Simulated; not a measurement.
# What other settings do to the phonons of Li2Sc (built on the sites of a database entry of ScCu2), part 2 of 2

Wanted: the effect of changed and faulty phonon settings on Li2Sc (built on the sites of a database entry of ScCu2).

DFT PBEsol, scalar-relativistic, plane waves, PAW.

So far, highest frequency on the path or at a solved wavevector (cm⁻¹): step 3 (phonons on a q mesh) 386.

The structure was built from a prototype and need not be the compound's stable phase.

### 4. Test: the unrelaxed cell

The change under test: the unrelaxed cell. Away from rest the second derivatives are not those of a minimum. Against the base run the input also has a cap on SCF iterations.

File input.yaml:

```yaml
crystal:
  lattice:
    - [-1.61901, 1.61901, 4.11482]
    - [1.61901, -1.61901, 4.11482]
    - [1.61901, 1.61901, -4.11482]
  atoms:
    - { symbol: Sc, position: [0.0, 0.0, 0.0] }
    - { symbol: Li, position: [0.67384456, 0.67384456, 0.0] }
    - { symbol: Li, position: [0.32615544, 0.32615544, 0.0] }
kpoints:
  mp_grid: { grid: [20, 20, 20] }
hamiltonian:
  xc: pbesol
scf:
  occupations: { method: methfessel_paxton, width: 0.2 }
  max_iter: 100
output:
  eigenvalues: true
phonons:
  method: dfpt
  qmesh: [2, 2, 2]
  temperatures: { t_max: 1000, t_step: 50 }
  qpath:
    path:
      - [[0.0, 0.0, 0.0], [0.0, 0.0, 0.5], [0.25, 0.25, 0.25], [0.0, 0.5, 0.0], [0.0, 0.0, 0.0], [0.5, 0.5, -0.5], [0.27746073, 0.72253927, -0.27746073]]
      - [[-0.27746073, 0.27746073, 0.27746073], [0.0, 0.0, 0.0]]
      - [[0.0, 0.0, 0.5], [-0.05492145, 0.05492145, 0.5]]
      - [[0.5, 0.5, -0.05492145], [0.5, 0.5, -0.5]]
    npoints: 10
```

Started as:

```console
$ dft run input.yaml --threads 8 --pin off --max-ram 14336MiB --backend cpu --events-out ev --progress --plain --runs-dir out
```

Numbers of over 12 decimals in the logs are rounded to 6 here.

What it wrote:

```text
[...]
Crystal: 3 atoms, lattice volume = 43.143 Å³
Basis set: ecut = 420 eV, 849 PW (Γ), exchange–correlation on 64×64×64 points (8 copies of the dense FFT grid, shifted against one another)
Bands: 13, of which v1, the nominal top of the filled ones, is band 9 counted from 1 (8 counted from 0)
Symmetry: 16 space group operations
k-points: 641 of 8000
[...]
SCF iter   1: F=—  HF=-2516.063973 eV  |F-HF|=—  |Δ(HF+E_count)|=         —  Δρ=1.09e-2  dr2=8.77e-2  ethr=1.77e-3  ⟨swp⟩=3.9  Hψ=36101  notcnv=0
[...]
SCF iter   9: F=-2516.041651 eV  HF=-2516.041651 eV  |F-HF|=1.82e-12  |Δ(HF+E_count)|=  3.18e-12  S|Δr|=    0.00e0  Δρ=8.10e-8  dr2=3.45e-12  ethr=1.00e-12  ⟨swp⟩=4.0  Hψ=28007  notcnv=0
the search or the solves at the SCF's close seem to have found levels that the self-consistency loop had missed (the run counts 1). By its estimate they hold under 1e-12 electrons; where the run keeps them, the occupations were computed again with them
SCF 1 converged in 9 iterations: F = -2516.041651 eV  dr2 = 3.45e-12
[...]
SCF converged after 9 iterations
[...]
Free energy (F): -2516.041651 eV
[...]
Internal energy: -2516.040212 eV  (E = F + TS)
E sigma→0 (E₀):  -2516.041291 eV
Entropy (-TS):   -0.001440 eV (-0.480 meV/atom)
Fermi energy:    7.075350 eV
[...]
--- Band table (eV; the first three rows and the last of 641) ---
  k-point 0: bands = [... 5 lower, -20.6954, 2.4977, 6.0739, 7.2711, 8.9942, 8.9942, 10.2886, 10.3737]
  k-point 1: bands = [... 5 lower, -20.7007, 2.5626, 6.1274, 7.3034, 8.8870, 8.9478, 10.2763, 10.3440]
  k-point 2: bands = [... 5 lower, -20.7160, 2.7543, 6.2831, 7.4008, 8.5895, 8.8272, 9.9938, 10.4948]
  k-point 640: bands = [... 5 lower, -20.6966, 3.5432, 5.0630, 7.0946, 8.6553, 9.6576, 9.6576, 10.3954]
[...]
ASR residual: 1.006e-4 → 0.000e0 eV/Å²; symmetrization residual: 8.422e-7 eV/Å²
  ASR residual per site (eV/Å²): 1.01e-4 4.36e-6 4.36e-6
  Γ frequencies (cm⁻¹): 0.00 0.00 0.00 343.73 343.73 409.29 479.39 479.39 499.06
--- Phonons (arbitrary-q DFPT): 4 irreducible q on the 2×2×2 mesh ---
[...]
interpolated dispersion: 94 rows × 9 modes
[...]
zero-point energy: 0.174319 eV/cell   skipped modes (ω ≤ 0): 59, of them read as no rigid motion or as one in doubt: 56 (1.482e-2 modes/cell left out, lowest -46.81 cm⁻¹)   left out of the sums: 1.68e-3 of the cell's modes: C_V's classical limit lies that fraction below 3 k_B per atom; for a crystal, a wire or a layer, F and S can be off by more, and a phonons.interpolated_qmesh denser along its periods is the remedy for the sampling
```

Run time: 6.3 min. Hardware: 8 threads of Arm Neoverse N1, shared host; peak memory 3.1 GiB; 48 min of CPU time.

The run finished. A setting was moved off its sound value on purpose, so it serves as a test and not as the result.

The fault put into the input: phonons at the unrelaxed input cell.

### 5. Test: Methfessel-Paxton smearing 0.05 eV

The change under test: Methfessel-Paxton smearing 0.05 eV. Smearing changes how the states near the Fermi level or the gap screen a displacement.

input.yaml, the sections that differ from step 4:

```yaml
crystal:
  lattice:
    - [-1.704116303, 1.704116303, 5.1417769787]
    - [1.704116303, -1.704116303, 5.1417769787]
    - [1.704116303, 1.704116303, -5.1417769787]
  atoms:
    - { symbol: Sc, position: [0.0, 0.0, 0.0] }
    - { symbol: Li, position: [0.6838919087, 0.6838919087, 0.0] }
    - { symbol: Li, position: [0.3161080913, 0.3161080913, 0.0] }
scf:
  occupations: { method: methfessel_paxton, width: 0.05 }
# kpoints, hamiltonian, output, phonons: as in step 4
```

What it wrote:

```text
[...]
Crystal: 3 atoms, lattice volume = 59.727 Å³
Basis set: ecut = 420 eV, 1177 PW (Γ), exchange–correlation on 80×80×80 points (8 copies of the dense FFT grid, shifted against one another)
Bands: 13, of which v1, the nominal top of the filled ones, is band 9 counted from 1 (8 counted from 0)
Symmetry: 16 space group operations
k-points: 641 of 8000
[...]
SCF iter   1: F=—  HF=-2516.803505 eV  |F-HF|=—  |Δ(HF+E_count)|=         —  Δρ=4.76e-3  dr2=2.47e-2  ethr=1.77e-3  ⟨swp⟩=4.0  Hψ=39701  notcnv=0
[...]
SCF iter   9: F=-2516.797319 eV  HF=-2516.797319 eV  |F-HF|=9.09e-13  |Δ(HF+E_count)|=  1.82e-12  S|Δr|=    0.00e0  Δρ=4.59e-8  dr2=1.64e-12  ethr=1.00e-12  ⟨swp⟩=4.3  Hψ=28338  notcnv=0
[...]
SCF 1 converged in 9 iterations: F = -2516.797319 eV  dr2 = 1.64e-12
[...]
SCF converged after 9 iterations
[...]
Free energy (F): -2516.797319 eV
[...]
Internal energy: -2516.797543 eV  (E = F + TS)
E sigma→0 (E₀):  -2516.797375 eV
Entropy (-TS):   0.000225 eV (0.075 meV/atom)
Fermi energy:    4.655643 eV
[...]
--- Band table (eV; the first three rows and the last of 641) ---
  k-point 0: bands = [... 5 lower, -23.9201, 0.2558, 3.6807, 4.6980, 5.2038, 6.3605, 6.3605, 7.1834]
  k-point 1: bands = [... 5 lower, -23.9231, 0.3178, 3.7274, 4.7238, 5.1654, 6.2946, 6.4347, 7.1228]
  k-point 2: bands = [... 5 lower, -23.9316, 0.5015, 3.8638, 4.8015, 5.0795, 6.1046, 6.6269, 6.9418]
  k-point 640: bands = [... 5 lower, -23.9202, 0.9510, 2.1565, 4.6582, 5.3685, 6.5496, 6.5496, 7.1860]
[...]
ASR residual: 6.519e-5 → 0.000e0 eV/Å²; symmetrization residual: 2.591e-7 eV/Å²
  ASR residual per site (eV/Å²): 6.52e-5 3.96e-6 3.96e-6
  Γ frequencies (cm⁻¹): 0.00 0.00 0.00 235.09 235.09 240.85 327.95 373.95 373.95
--- Phonons (arbitrary-q DFPT): 4 irreducible q on the 2×2×2 mesh ---
[...]
interpolated dispersion: 94 rows × 9 modes
[...]
```

Wall time 11 min (8 threads); peak memory 4 GiB.

Numbers from this step:

| Quantity | Value |
| --- | --- |
| sum-rule residual before enforcement | 6.52e-5 eV/Å² |
| highest frequency on the path or at a solved wavevector | 385.9 cm⁻¹ |
| mean frequency | 234.6 cm⁻¹ |
| logarithmic mean frequency | 204 cm⁻¹ |
| highest optical mode at the zone centre (no LO-TO term) | 373.9 cm⁻¹ |
| lowest optical zone-centre mode | 235.1 cm⁻¹ |
| lowest mode on the q mesh (acoustic modes at Γ apart) | 80.51 cm⁻¹ |
| zero-point energy per atom | 43.62 meV |
| vibrational entropy at 300 K | 26.99 J/(mol atoms K) |
| edges of the widest gap between branches, on path and mesh | 161, 214.3 cm⁻¹ |

Frequencies (cm⁻¹) solved at each irreducible wavevector; negative means imaginary. Frequencies by wavevector, by row:

```tsv
q in reciprocal lattice units	star	mode 1	mode 2	mode 3	mode 4	mode 5	mode 6	mode 7	mode 8	mode 9
0 0 0	1	0	0	0	235.1	235.1	240.8	327.9	373.9	373.9
0 0 -0.5	2	108.3	111.7	161	215	246.3	301.3	330.9	361.7	365.6
0 -0.5 0	4	80.5	97	119.6	233.9	238.4	305.9	313.7	358.1	363
-0.5 -0.5 -0.5	1	83.4	83.4	103.8	214.5	214.5	252.6	362.5	385.9	385.9
```

Patterns of degenerate modes are one choice out of their space. Modes at Γ, with each element's share of the kinetic energy:

```tsv
mode	frequency (cm⁻¹)	symmetry	Sc %	Li %
1	0.0	acoustic	76	24
2	0.0	acoustic	76	24
3	0.0	acoustic	76	24
4	235.1	Eu	24	76
5	235.1	Eu	24	76
6	240.8	A2u	24	76
7	327.9	A1g	0	100
8	373.9	Eg	0	100
9	373.9	Eg	0	100
```

With Methfessel-Paxton smearing 0.05 eV the modes on the same q mesh, paired by rank, move by up to 4.7 cm⁻¹.

### 6. Outcome

```
highest optical mode at the zone centre (no LO-TO term), base                               : 374 cm⁻¹
lowest optical zone-centre mode, base                                                       : 234 cm⁻¹
highest optical mode at the zone centre (no LO-TO term), Methfessel-Paxton smearing 0.05 eV : 374 cm⁻¹
lowest optical zone-centre mode, Methfessel-Paxton smearing 0.05 eV                         : 235 cm⁻¹
```

**Reading.** Of the tests that ran, the largest move (174.7 cm⁻¹) comes with the unrelaxed cell. With the unrelaxed cell the modes on the same q mesh, paired by rank, move by up to 174.7 cm⁻¹, and the result is not to be trusted. With Methfessel-Paxton smearing 0.05 eV the modes on the same q mesh, paired by rank, move by up to 4.7 cm⁻¹. The q mesh stands for a supercell only 6.8 Å across, so branches between the solved wavevectors are rough. With no gap, or one that is small against the smearing, the frequencies hang on the k mesh and the smearing, most of all near Kohn anomalies. The phonon runs are without spin polarisation, although the cell has an odd electron count. The starting cell was built on a prototype and not taken from a measurement, so the phase need not exist. These are harmonic frequencies at zero temperature: anharmonic shifts, linewidths and thermal expansion are left out.

[Logs are printed without paths, hosts, clocks, repeated set-up lines and the standing remarks that a program may print on its own settings, such as how far it seeks lower states.]

[Hosts, paths, dates, database ids (printed as entryN), source tags and the programs' standing remarks are cut or masked in the printed files.]
